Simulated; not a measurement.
# What Rb3Sb (model cell, started as anti-ReO3 type) distorts into

Which phase does Rb3Sb (model cell, started as anti-ReO3 type) fall into along its unstable mode, and how much energy does it gain?

Program: an electronic-structure code. Level of theory: DFT PBEsol, scalar-relativistic, plane waves, PAW; PAW set soft_1. Results are calculated unless marked as measured.

The structure was built from a prototype and need not be the compound's stable phase.

## (1) The starting structure

The structure is cubic, space group Pm-3m (No. 221). The conventional cell has a = 7.110 Å, b = 7.110 Å, c = 7.110 Å, α = 90.00°, β = 90.00°, γ = 90.00°. Sb has 6 Rb at 3.55 Å nearest. Nearest to Rb lie 2 Sb at 3.55 Å. Farther neighbours are not listed.

Structure file:

```cif
data_structure
_symmetry_space_group_name_H-M 'Pm-3m'
_symmetry_Int_Tables_number 221
_cell_length_a 7.1099
_cell_length_b 7.1099
_cell_length_c 7.1099
_cell_angle_alpha 90.000
_cell_angle_beta 90.000
_cell_angle_gamma 90.000
_cell_volume 359.40
loop_
_atom_site_label
_atom_site_type_symbol
_atom_site_symmetry_multiplicity
_atom_site_Wyckoff_symbol
_atom_site_fract_x
_atom_site_fract_y
_atom_site_fract_z
_atom_site_occupancy
Sb1 Sb 1 a 0.00000 0.00000 0.00000 1
Rb1 Rb 3 d 0.50000 0.00000 0.00000 1
```

## (2) The dispersion

The cell comes from relaxations at this level that are not shown. Stability and thermal properties need the whole zone. Linear response on a 2×2×2 q mesh gives force constants as far as a supercell of that size would.

input.yaml

```yaml
crystal:
  lattice:
    - [7.1098510963, 0.0, 0.0]
    - [0.0, 7.1098510963, 0.0]
    - [0.0, 0.0, 7.1098510963]
  atoms:
    - { symbol: Sb, position: [0.0, 0.0, 0.0] }
    - { symbol: Rb, position: [0.5, 0.0, 0.0] }
    - { symbol: Rb, position: [0.0, 0.5, 0.0] }
    - { symbol: Rb, position: [0.0, 0.0, 0.5] }
kpoints:
  mp_grid: { grid: [6, 6, 6] }
hamiltonian:
  xc: pbesol
  pseudopotentials: { kind: paw, paw: { folder: soft_1 }, xc_functional: pbe }
scf:
  occupations: { method: methfessel_paxton, width: 0.2 }
output:
  eigenvalues: true
phonons:
  method: dfpt
  qmesh: [2, 2, 2]
  temperatures: { t_max: 1000, t_step: 50 }
  qpath:
    path:
      - [[0.0, 0.0, 0.0], [0.0, 0.5, 0.0], [0.5, 0.5, 0.0], [0.0, 0.0, 0.0], [0.5, 0.5, 0.5], [0.0, 0.5, 0.0]]
      - [[0.5, 0.5, 0.5], [0.5, 0.5, 0.0]]
    npoints: 10
```

Command:

```sh
$ dft run input.yaml --threads 4 --pin off --max-ram 10240MiB --backend cpu --events-out ev --progress --plain --runs-dir out
```

Numbers of over 12 decimals in the logs are rounded to 6 here.

The log of the run:

```text
Engine: dft, aarch64-unknown-linux-gnu
Pseudopotentials: kind: paw
Pseudopotential: Sb, paw, valence charge 15, recommended cutoff 420 eV (normal), soft_1/Sb.paw
Pseudopotential: Rb, paw, valence charge 9, recommended cutoff 420 eV (normal), soft_1/Rb.paw
Functional definition: PBEsol
  exchange = pbesol_x
  correlation = pbesol_c
Crystal: 4 atoms, lattice volume = 359.403 Å³
Basis set: ecut = 420 eV, 7075 PW (Γ), exchange–correlation on 96×96×96 points (8 copies of the dense FFT grid, shifted against one another)
Bands: 26, of which v1, the nominal top of the filled ones, is band 21 counted from 1 (20 counted from 0)
Symmetry: 48 space group operations
k-points: 20 of 216
Non-local potential: Sb, projectors of the file, l = 0: 2, l = 1: 2, l = 2: 2, l = 3: 1
Non-local potential: Rb, projectors of the file, l = 0: 3, l = 1: 2, l = 2: 2
PAW form: soft (Blöchl's): semilocal exchange-correlation on the pseudo side does not see the compensation charge
PAW frozen core: Sb, regenerated for the run's functional, and the local potential with it (the file was generated under x = pbe(κ = 0.804, μ = 0.219515), c = pbe(β = 0.066725))
PAW frozen core: Rb, regenerated for the run's functional, and the local potential with it (the file was generated under x = pbe(κ = 0.804, μ = 0.219515), c = pbe(β = 0.066725))
PAW one-centre angular grid: Sb, 590 points (default); XC on 64 Gauss nodes
PAW one-centre angular grid: Rb, 110 points (default); XC on 64 Gauss nodes
Initial density: superposition of atomic densities (chi_scale 0.1, normalization cell, long waves kept (reshape's long-wave potential 0.02 eV rms))
Initial wavefunctions: pseudopotential atomic-orbital guess
Functional: x = pbesol(κ = 0.804, μ = 0.123457), c = pbesol(β = 0.046)
SCF iter   1: F=—  HF=-16060.954508 eV  |F-HF|=—  |Δ(HF+E_count)|=         —  Δρ=1.90e-2  dr2=2.38e0  ethr=3.10e-3  ⟨swp⟩=7.2  Hψ=2703  notcnv=0
preconditioner: auto → Resta (q_TF=auto, 1.908 Å⁻¹)  ε∞=4.5  [insulator: Δε(μ)=0.224 eV  Ē_g=2.574 eV  σ=0.200 eV  W_gap=0.80  n_scr=32 (ndim 8)  ℏωp=4.8 eV  f_vac=0.192  D(μ)=1.25/eV (n_scr^D=0)  ε∞_Penn≈4.5]
SCF iter   2: F=—  HF=-16060.207413 eV  |F-HF|=—  |Δ(HF+E_count)|=   7.47e-1  S|Δr|=    0.00e0  Δρ=8.30e-3  dr2=8.39e-1  ethr=3.10e-3  ⟨swp⟩=2.8  Hψ=1159  notcnv=0  defer=8
SCF iter   3: F=—  HF=-16059.982300 eV  |F-HF|=—  |Δ(HF+E_count)|=   2.25e-1  S|Δr|=    0.00e0  Δρ=3.10e-3  dr2=1.38e-1  ethr=2.00e-3  ⟨swp⟩=1.6  Hψ=532  notcnv=0  defer=8
SCF iter   4: F=—  HF=-16059.958514 eV  |F-HF|=—  |Δ(HF+E_count)|=   2.38e-2  S|Δr|=    0.00e0  Δρ=9.41e-4  dr2=1.83e-2  ethr=3.29e-4  ⟨swp⟩=2.5  Hψ=739  notcnv=0  defer=8
SCF iter   5: F=—  HF=-16059.964122 eV  |F-HF|=—  |Δ(HF+E_count)|=   5.61e-3  S|Δr|=    0.00e0  Δρ=3.78e-4  dr2=1.83e-3  ethr=4.35e-5  ⟨swp⟩=2.0  Hψ=573  notcnv=0  defer=8
SCF iter   6: F=—  HF=-16059.966698 eV  |F-HF|=—  |Δ(HF+E_count)|=   2.58e-3  S|Δr|=    0.00e0  Δρ=1.30e-4  dr2=2.85e-4  ethr=4.35e-6  ⟨swp⟩=3.0  Hψ=892  notcnv=0  defer=8
SCF iter   7: F=—  HF=-16059.967191 eV  |F-HF|=—  |Δ(HF+E_count)|=   4.93e-4  S|Δr|=    0.00e0  Δρ=5.07e-5  dr2=3.23e-5  ethr=6.79e-7  ⟨swp⟩=3.2  Hψ=912  notcnv=0  defer=8
SCF iter   8: F=—  HF=-16059.967328 eV  |F-HF|=—  |Δ(HF+E_count)|=   1.37e-4  S|Δr|=    0.00e0  Δρ=1.87e-5  dr2=6.20e-6  ethr=7.68e-8  ⟨swp⟩=2.7  Hψ=808  notcnv=0  defer=8
SCF iter   9: F=—  HF=-16059.967344 eV  |F-HF|=—  |Δ(HF+E_count)|=   1.60e-5  S|Δr|=    0.00e0  Δρ=4.20e-6  dr2=1.37e-7  ethr=1.48e-8  ⟨swp⟩=3.2  Hψ=781  notcnv=0  defer=8
SCF iter  10: F=—  HF=-16059.967498 eV  |F-HF|=—  |Δ(HF+E_count)|=   1.54e-4  S|Δr|=    0.00e0  Δρ=1.42e-6  dr2=2.87e-8  ethr=3.26e-10  ⟨swp⟩=3.1  Hψ=892  notcnv=0  defer=9
[...]
SCF 1 converged in 13 iterations: F = -16059.967498 eV  dr2 = 3.75e-12
  greatest PAW one-centre occupation: 0.995 electrons in one spin orbital (limit 2), on the Sb atom at site 0 (counted from 0), in its partial waves of l = 2
Initial density: read from a saved state, or passed on in memory by an earlier SCF of this step, an earlier step, the calling program or the single point that the run made first
[...]
eigensolver tolerance schedule: the retry pair's looser diagonalisation over-reported the residual by 32285.58 of it (diagonalisation noise at an unbounded share of the residual, at the tolerance the schedule requests for it); recorded, not acted on — ethr = c·dr2/N_el stays at c = 1.0e-1
preconditioner: auto → LDOS  [metal: Δε(μ)=0.117 eV  Ē_g=10.927 eV  σ=0.200 eV  W_gap=0.45  n_scr=32 (ndim 8)  ℏωp=10.0 eV  f_vac=0.410  D(μ)=1.63/eV (n_scr^D=6)  β→1.0]
[...]
SCF iter   9: F=—  HF=-16059.967498 eV  |F-HF|=—  |Δ(HF+E_count)|=  1.64e-11  S|Δr|=    0.00e0  Δρ=1.77e-7  dr2=4.75e-11  ethr=1.00e-12  ⟨swp⟩=1.0  Hψ=520  notcnv=0
SCF iter  10: F=-16059.967498 eV  HF=-16059.967498 eV  |F-HF|=7.28e-12  |Δ(HF+E_count)|=  2.91e-11  S|Δr|=    0.00e0  Δρ=2.58e-8  dr2=2.76e-12  ethr=1.00e-12  ⟨swp⟩=2.0  Hψ=1518  notcnv=0
SCF 2 converged in 10 iterations: F = -16059.967498 eV  dr2 = 2.76e-12
k-points: 40 of 216 (irreducible under 8 space group operations, time reversal used)
iter 1 solved again at ethr=3.22e-7 eV; its pass at ethr=3.10e-3 eV (dr2=1.35e-4 eV) is discarded
SCF iter   1: F=—  HF=-16059.971773 eV  |F-HF|=—  |Δ(HF+E_count)|=         —  Δρ=7.56e-5  dr2=1.58e-4  ethr=3.22e-7  ⟨swp⟩=4.3  Hψ=7318  notcnv=0  defer=113
preconditioner: auto → Resta (q_TF=auto, 1.908 Å⁻¹)  ε∞=1.8  [insulator: Δε(μ)=0.000 eV  Ē_g=10.933 eV  n_scr=32 (ndim 8)  ℏωp=10.0 eV  f_vac=0.410  ε∞_Penn≈1.8]
SCF iter   2: F=—  HF=-16059.971751 eV  |F-HF|=—  |Δ(HF+E_count)|=   2.14e-5  Δρ=3.68e-5  dr2=1.47e-5  ethr=3.22e-7  ⟨swp⟩=2.0  Hψ=1161  notcnv=0  defer=97
SCF iter   3: F=—  HF=-16059.971756 eV  |F-HF|=—  |Δ(HF+E_count)|=   4.39e-6  Δρ=1.46e-5  dr2=4.20e-6  ethr=3.50e-8  ⟨swp⟩=2.0  Hψ=1161  notcnv=0  defer=90
SCF iter   4: F=—  HF=-16059.971909 eV  |F-HF|=—  |Δ(HF+E_count)|=   1.53e-4  Δρ=6.86e-6  dr2=6.07e-7  ethr=9.99e-9  ⟨swp⟩=2.0  Hψ=1121  notcnv=0  defer=76
SCF iter   5: F=—  HF=-16059.971910 eV  |F-HF|=—  |Δ(HF+E_count)|=   5.37e-7  Δρ=1.63e-6  dr2=3.75e-8  ethr=1.44e-9  ⟨swp⟩=2.0  Hψ=1721  notcnv=0  defer=76
SCF iter   6: F=—  HF=-16059.971910 eV  |F-HF|=—  |Δ(HF+E_count)|=   1.06e-7  Δρ=2.63e-7  dr2=1.20e-9  ethr=8.93e-11  ⟨swp⟩=3.5  Hψ=1630  notcnv=0  defer=76
SCF iter   7: F=-16059.971910 eV  HF=-16059.971910 eV  |F-HF|=2.87e-10  |Δ(HF+E_count)|=   5.29e-9  Δρ=7.61e-8  dr2=5.70e-11  ethr=1.00e-12  ⟨swp⟩=10.3  Hψ=5892  notcnv=0
WARN: a fill by count may have filled part of one level: at k-index 0 the highest filled band, 1.399775 eV, and the lowest empty band, 1.399775 eV, stand 7.105e-15 eV apart, within the solve's uncertainty, 1.000e-5 eV. If they are one level, whatever splits it, however little, can move the result. A smearing (`scf.occupations.method` with a `width`) well over the split that the run's distortions make, where the deck  [...]
SCF 3 converged in 7 iterations: F = -16059.971910 eV  dr2 = 5.70e-11
NSCF: frozen V_eff on 40 k-points
NSCF: frozen V_eff on 31 k-points
phonons: the run's symmetry doesn't show that the Born effective charges vanish, and it interpolates frequencies without the dipole-dipole term. In a polar insulator or semiconductor they then lack LO-TO splitting, and the branches near Gamma, sound speeds, density of states, thermodynamics and thermal conductivity can be off. Where the input admits it, phonons.dielectric: true or phonons.non_analytic_term supplies t [...]
NSCF: frozen V_eff on 20 k-points
WARN: eigensolver did not converge in 4 slots of this pass, the one above among them; of largest residual over every band (k=6): 1 band(s) unlocked (lowest unlocked band 25, counted from 0; max residual 6.31e-4 eV among the unlocked bands, 6.31e-4 eV over every band); of lowest unlocked band (k=6): band 25
NSCF: frozen V_eff on 64 k-points
DFPT response loops at q = (0, 0, 0) (fractional): preconditioner auto → none (partly filled bands, converged f_vac=0.410); β = 0.50; Broyden in place of MSR1
NSCF: frozen V_eff on 128 k-points
DFPT response loops at q = (0, 0, -0.5) (fractional): mixed as the last ones told, above
NSCF: frozen V_eff on 128 k-points
DFPT response loops at q = (0, -0.5, -0.5) (fractional): mixed as the last ones told, above
NSCF: frozen V_eff on 128 k-points
DFPT response loops at q = (-0.5, -0.5, -0.5) (fractional): mixed as the last ones told, above
SCF converged after 13 iterations
Stability not checked: this state was not tested for a lower state beside it, because cold or Methfessel-Paxton smearing, or corrected tetrahedra, fill the levels in a way that the test cannot read (fill_not_monotonic; see scf.lower_state_search)
Free energy (F): -16059.967498 eV
Harris-Foulkes:  -16059.967498 eV  (|F-HF|=9.09e-12)
Internal energy: -16059.974548 eV  (E = F + TS)
E sigma→0 (E₀):  -16059.969261 eV
Entropy (-TS):   0.007050 eV (1.762 meV/atom)
Fermi energy:    1.483200 eV
Step filling:    the computed levels leave a gap of 0.0000 eV = 0.0 smearing widths at the electron count; against every level under it full and every level over it empty, smearing changes F+E_penalty+E_count by +4.432 meV and its σ→0 estimate by +2.669 meV
--- Per-component energies (eV) ---
  E_band       = -613.453604
  E_kinetic    = 704.458092
  E_local      = -5402.369660  (includes V_loc(G=0)·N_el)
  E_nonlocal   = 960.413117
  E_hartree    = 2041.163695
  E_xc         = -463.883355
  E_vxc        = -473.153433  (∫ρ·V_xc dr)
  E_paw        = -12190.424302  (= ΣΔE_a)
  E_vpaw       = -485.129074  (= ΣTr[D̂ρ^β])
  E_aug_tail   = 0.000078  (compensation charges beyond the density's cutoff)
  E_ewald      = -1710.035081
  E_core_change = 0.702869  (= ΣΔE_core)
  E_smearing   = 0.007050  (= −TS)
  E_closure    = -0.000000  (closes the sum)
  Σ components = -16059.967498   (vs F -16059.967498, Δ=0.00e0)
--- Band table (eV; the first three rows and the last of 20) ---
  k-point 0: bands = [... 17 lower, -6.0619, 1.1775, 1.3916, 1.3916, 1.3916, 3.3530, 3.3530, 4.1972, ... 1 higher]
  k-point 1: bands = [... 17 lower, -6.0305, 0.9612, 1.3777, 1.3777, 1.5084, 3.2831, 3.4639, 4.0905, ... 1 higher]
  k-point 2: bands = [... 17 lower, -5.9663, 0.6210, 1.3506, 1.3506, 1.7873, 2.8637, 3.7766, 3.9588, ... 1 higher]
  k-point 19: bands = [... 17 lower, -5.6829, 0.5072, 0.5072, 0.5072, 2.9394, 3.1918, 3.1918, 3.1918, ... 1 higher]
--- Phonons (Γ-DFPT): 3 representative perturbations + reference (Σ response iterations 10) ---
  ASR residual: 4.597e-5 → 0.000e0 eV/Å²; symmetrization residual: 2.131e-5 eV/Å²
  ASR residual per site (eV/Å²): 4.60e-5 2.79e-5 2.79e-5 2.79e-5
  Γ frequencies (cm⁻¹): 0.00 0.00 0.00 22.35 22.35 22.35 39.39 39.39 39.39 104.11 104.11 104.11
--- Phonons (arbitrary-q DFPT): 4 irreducible q on the 2×2×2 mesh ---
  q = [0.0000, 0.0000, 0.0000] (star 1, of the zone-centre solve; hermiticity 1.91e-5, symmetrization 3.85e-11): 0.00 0.00 0.00 22.35 22.35 22.35 39.39 39.39 39.39 104.11 104.11 104.11
  q = [0.0000, 0.0000, -0.5000] (star 3, 7 solved perturbations in 400 linear systems a pass and spin channel, the states on 64 of 216 k-point pairs; hermiticity 1.15e-5, symmetrization 2.08e-7): 10.96 10.96 26.00 26.49 26.49 29.67 33.84 33.84 75.82 85.52 104.14 104.14
  q = [0.0000, -0.5000, -0.5000] (star 3, 7 solved perturbations in 400 linear systems a pass and spin channel, the states on 64 of 216 k-point pairs; hermiticity 1.54e-5, symmetrization 3.33e-7): -11.61 23.31 26.04 26.04 28.20 28.20 43.35 75.04 75.04 81.51 89.17 104.17
  q = [-0.5000, -0.5000, -0.5000] (star 1, 3 solved perturbations in 144 linear systems a pass and spin channel, the states on 64 of 216 k-point pairs; hermiticity 1.03e-6, symmetrization 4.22e-7): -12.04 -12.04 -12.04 43.75 43.75 43.75 74.37 74.37 74.37 81.43 81.43 93.33
  sum rule: each row above includes the acoustic sum rule's correction from the zone centre's row sums; it moved no ω² by more than (0.32 cm⁻¹)²
  mesh force constants: q→R imaginary residual 1.83e-40; ASR residual 4.597e-5 → 0.000e0 eV/Å²; symmetrization residual 1.332e-15 eV/Å²
  interpolated dispersion: 62 rows × 12 modes
  density of states and harmonic sums: on the 10×10×10 q-mesh, interpolated from the force constants of a 2×2×2 supercell (no non-analytic term)
  largest difference from the sums on the solved wave vectors: F 3.13e-1 eV, S 3.85e-4 and C_V 7.25e-5 eV/K
  zero-point energy: 0.036311 eV/cell   skipped modes (ω ≤ 0): 28, of them read as no rigid motion or as one in doubt: 25 (2.820e-1 modes/cell left out, lowest -12.04 cm⁻¹)   left out of the sums: 2.38e-2 of the cell's modes: C_V's classical limit lies that fraction below 3 k_B per atom; for a crystal, a wire or a layer, F and S can be off by more, and a phonons.interpolated_qmesh denser along its periods is the remedy for the sampling
```

Elapsed: 5.2 min, on 4 threads of Arm Neoverse V1, shared host; peak memory 1.9 GiB.

Reading the cycles: dr2 is the Hartree energy of the density residual (eV), the measure of convergence; HF is the Harris–Foulkes estimate of the energy, which meets the free energy F at convergence.

This step gave:

| Quantity | Value |
| --- | --- |
| volume per atom | 89.85 Å³ |
| gap on the k-mesh | 0 eV |
| sum-rule residual before enforcement | 4.60e-5 eV/Å² |
| lowest frequency on the path | -12.04 cm⁻¹ |
| point group | m-3m |
| highest frequency on the path or at a solved wavevector | 104.2 cm⁻¹ |
| highest optical mode at the zone centre (no LO-TO term) | 104.1 cm⁻¹ |
| lowest optical zone-centre mode | 22.35 cm⁻¹ |
| lowest mode on the q mesh (acoustic modes at Γ apart) | -12.04 cm⁻¹ |

Frequencies (cm⁻¹) solved at each irreducible wavevector; negative means imaginary. Frequencies by wavevector, by row:

| q in reciprocal lattice units | star | mode 1 | mode 2 | mode 3 | mode 4 | mode 10 | mode 11 | mode 12 |
| --- | --- | --- | --- | --- | --- | --- | --- | --- |
| 0 0 0 | 1 | 0 | 0 | 0 | 22.4 | 104.1 | 104.1 | 104.1 |
| 0 0 -0.5 | 3 | 11 | 11 | 26 | 26.5 | 85.5 | 104.1 | 104.1 |
| 0 -0.5 -0.5 | 3 | -11.6 | 23.3 | 26 | 26 | 81.5 | 89.2 | 104.2 |
| -0.5 -0.5 -0.5 | 1 | -12 | -12 | -12 | 43.8 | 81.4 | 81.4 | 93.3 |

Interpolated from a 2×2×2 q mesh. The phonon branches at the labelled points (cm⁻¹):

| point | branch 1 | branch 2 | branch 3 | branch 4 | branch 9 | branch 10 | branch 11 | branch 12 |
| --- | --- | --- | --- | --- | --- | --- | --- | --- |
| Γ | 0 | 0 | 0 | 22 | 39 | 104 | 104 | 104 |
| halfway | 8 | 8 | 24 | 24 | 53 | 99 | 104 | 104 |
| X | 11 | 11 | 26 | 26 | 76 | 86 | 104 | 104 |
| halfway | 10 | 16 | 25 | 26 | 75 | 85 | 99 | 104 |
| M | -12 | 23 | 26 | 26 | 75 | 82 | 89 | 104 |
| halfway | 12 | 14 | 24 | 25 | 53 | 98 | 100 | 104 |
| Γ | 0 | 0 | 0 | 22 | 39 | 104 | 104 | 104 |
| halfway | 13 | 15 | 15 | 34 | 53 | 98 | 98 | 101 |
| R | -12 | -12 | -12 | 44 | 74 | 81 | 81 | 93 |
| halfway | 8 | 11 | 14 | 35 | 75 | 85 | 98 | 100 |
| X | 11 | 11 | 26 | 26 | 76 | 86 | 104 | 104 |
| jump to R | -12 | -12 | -12 | 44 | 74 | 81 | 81 | 93 |
| halfway | -12 | 9 | 9 | 39 | 75 | 82 | 89 | 100 |
| M | -12 | 23 | 26 | 26 | 75 | 82 | 89 | 104 |

Symmetry leaves 4 wavevectors to solve. The lowest mode among them, the acoustic zeros apart, lies at q = (-0.5, -0.5, -0.5) and is imaginary, 12.0i cm⁻¹, so the energy falls along it.

## (3) The mode frozen in, largest atomic shift 0 Å

The mode followed lies at q = (-0.5, -0.5, -0.5) with frequency 12.0i cm⁻¹ and is 3-fold degenerate, the softest among the wavevectors solved. At small amplitude the distorted cell has space group no. 140 by a symmetry search on the positions. The undistorted cell that holds it gives the zero of energy on the same k mesh.

System of this step: Rb3Sb (model cell, started as anti-ReO3 type). It takes space group Pm-3m (No. 221, cubic). The conventional cell has a = 7.110 Å, b = 7.110 Å, c = 7.110 Å, α = 90.00°, β = 90.00°, γ = 90.00°. Nearest to Sb lie 6 Rb at 3.55 Å. Nearest to Rb lie 2 Sb at 3.55 Å. Farther neighbours are not listed.

input.yaml, the sections that differ from step 2:

```yaml
crystal:
  lattice:
    - [7.1098510963, 7.1098510963, 0.0]
    - [7.1098510963, 0.0, 7.1098510963]
    - [7.1098510963, 0.0, -7.1098510963]
  atoms:
    - { symbol: Sb, position: [0.0, 0.0, 0.0] }
    - { symbol: Sb, position: [0.0, 0.5, 0.5] }
    - { symbol: Rb, position: [0.0, 0.25, 0.25] }
    - { symbol: Rb, position: [0.0, 0.75, 0.75] }
    - { symbol: Rb, position: [0.5, 0.75, 0.75] }
    - { symbol: Rb, position: [0.5, 0.25, 0.25] }
    - { symbol: Rb, position: [0.0, 0.25, 0.75] }
    - { symbol: Rb, position: [0.0, 0.75, 0.25] }
output:
  forces: true
  stress: true
  eigenvalues: true
# kpoints, hamiltonian, scf: as in step 2
# phonons: removed
```

The log of the run:

```text
[...]
Crystal: 8 atoms, lattice volume = 718.806 Å³
Basis set: ecut = 420 eV, 14163 PW (Γ), exchange–correlation on 144×144×144 points (8 copies of the dense FFT grid, shifted against one another)
Bands: 51, of which v1, the nominal top of the filled ones, is band 42 counted from 1 (41 counted from 0)
Symmetry: 96 space group operations
[...]
k-points: 16 of 216
[...]
k-point 0: bands = [... 38 lower, 0.5060, 1.1779, 1.3902, 1.3902, 1.3902, 2.9409, 3.1920, 3.1920, ... 5 higher]
  k-point 1: bands = [... 38 lower, 0.5521, 1.0562, 1.3083, 1.3083, 1.5637, 2.7543, 3.2071, 3.2071, ... 5 higher]
  k-point 2: bands = [... 38 lower, 0.6841, 0.9000, 1.1108, 1.1108, 1.8628, 2.5009, 3.2549, 3.2549, ... 5 higher]
  k-point 15: bands = [... 38 lower, 0.6690, 1.0589, 1.2907, 1.3207, 2.3134, 2.4647, 2.4806, 2.7366, ... 5 higher]
[key lines of the parts left out:]
SCF converged after 8 iterations
Free energy (F): -32119.935774 eV
Fermi energy:    1.456793 eV
P = ⅓ Tr σ = -0.0075 GPa (-0.075 kbar)
```

Wall time 13 s (4 threads); peak memory 1.4 GiB; 51 s of CPU time.

Numbers from this step:

| Item | Value |
| --- | --- |
| pressure | -0.007459 GPa |
| energy from the undistorted cell | 0 meV/atom |

The run ends at a pressure of -0.01 GPa.

[end of part 1 of 3]

[Logs are printed without paths, hosts, clocks, repeated set-up lines and the standing remarks that a program may print on its own settings, such as how far it seeks lower states.]

[Hosts, paths, dates, database ids (printed as entryN), source tags and the programs' standing remarks are cut or masked in the printed files.]
